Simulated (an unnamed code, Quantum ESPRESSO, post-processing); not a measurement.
```
! title: Li chain with one bond drawn out by 1.0 Å: ballistic transmission
! method: plane-wave DFT, PBE, GBRV ultrasoft pseudopotentials (and 2 further levels or steps)
! program: Quantum ESPRESSO 7.5, the unnamed code and post-processing
! settings of one run: cutoff 34 Ry, smearing, Marzari-Vanderbilt smearing, smearing width 0.01 Ry, SCF threshold 1.00e-7 Ry, gbrv-pbe-1.5 potentials, 1×1×3 k-mesh, mpi ranks 2, pools 1, omp threads 1
! notes: The geometry is as built, not relaxed, and the leads are short.
! conductance by pwcond, in doubt: 0 G₀
! conductance by the unnamed code: 0.874 G₀
CELL_PARAMETERS angstrom
7.50000 0.00000 0.00000
0.00000 7.50000 0.00000
0.00000 0.00000 30.50000
ATOMIC_POSITIONS crystal
Li 0.50000 0.50000 0.00000
Li 0.50000 0.50000 0.09672
Li 0.50000 0.50000 0.19344
Li 0.50000 0.50000 0.29016
Li 0.50000 0.50000 0.38689
Li 0.50000 0.50000 0.51639
Li 0.50000 0.50000 0.61311
Li 0.50000 0.50000 0.70984
Li 0.50000 0.50000 0.80656
Li 0.50000 0.50000 0.90328
```

Measured cost of this study's runs, whether or not they are used above (PBE, Li, 10 atoms), on shared hosts:

| program | run | k-mesh | cutoff | hardware | wall time |
| --- | --- | --- | --- | --- | --- |
| unnamed code | SCF and transmission | 1×1×4 | 420 eV | 2 threads of Arm Neoverse V1 | 39 s |

Each time is that of one step. Some steps read the files of earlier runs, which need not all be listed here.

[Logs are printed without paths, hosts, clocks, repeated set-up lines and the standing remarks that a program may print on its own settings, such as how far it seeks lower states.]

[Hosts, paths, dates, database ids (printed as entryN), source tags and the programs' standing remarks are cut or masked in the printed files.]

[Maps of the electrostatic potential energy from the unnamed code leave out the sawtooth potential of an applied field or a dipole correction, so their vacuum need not be flat; planar profiles and work functions include it.]
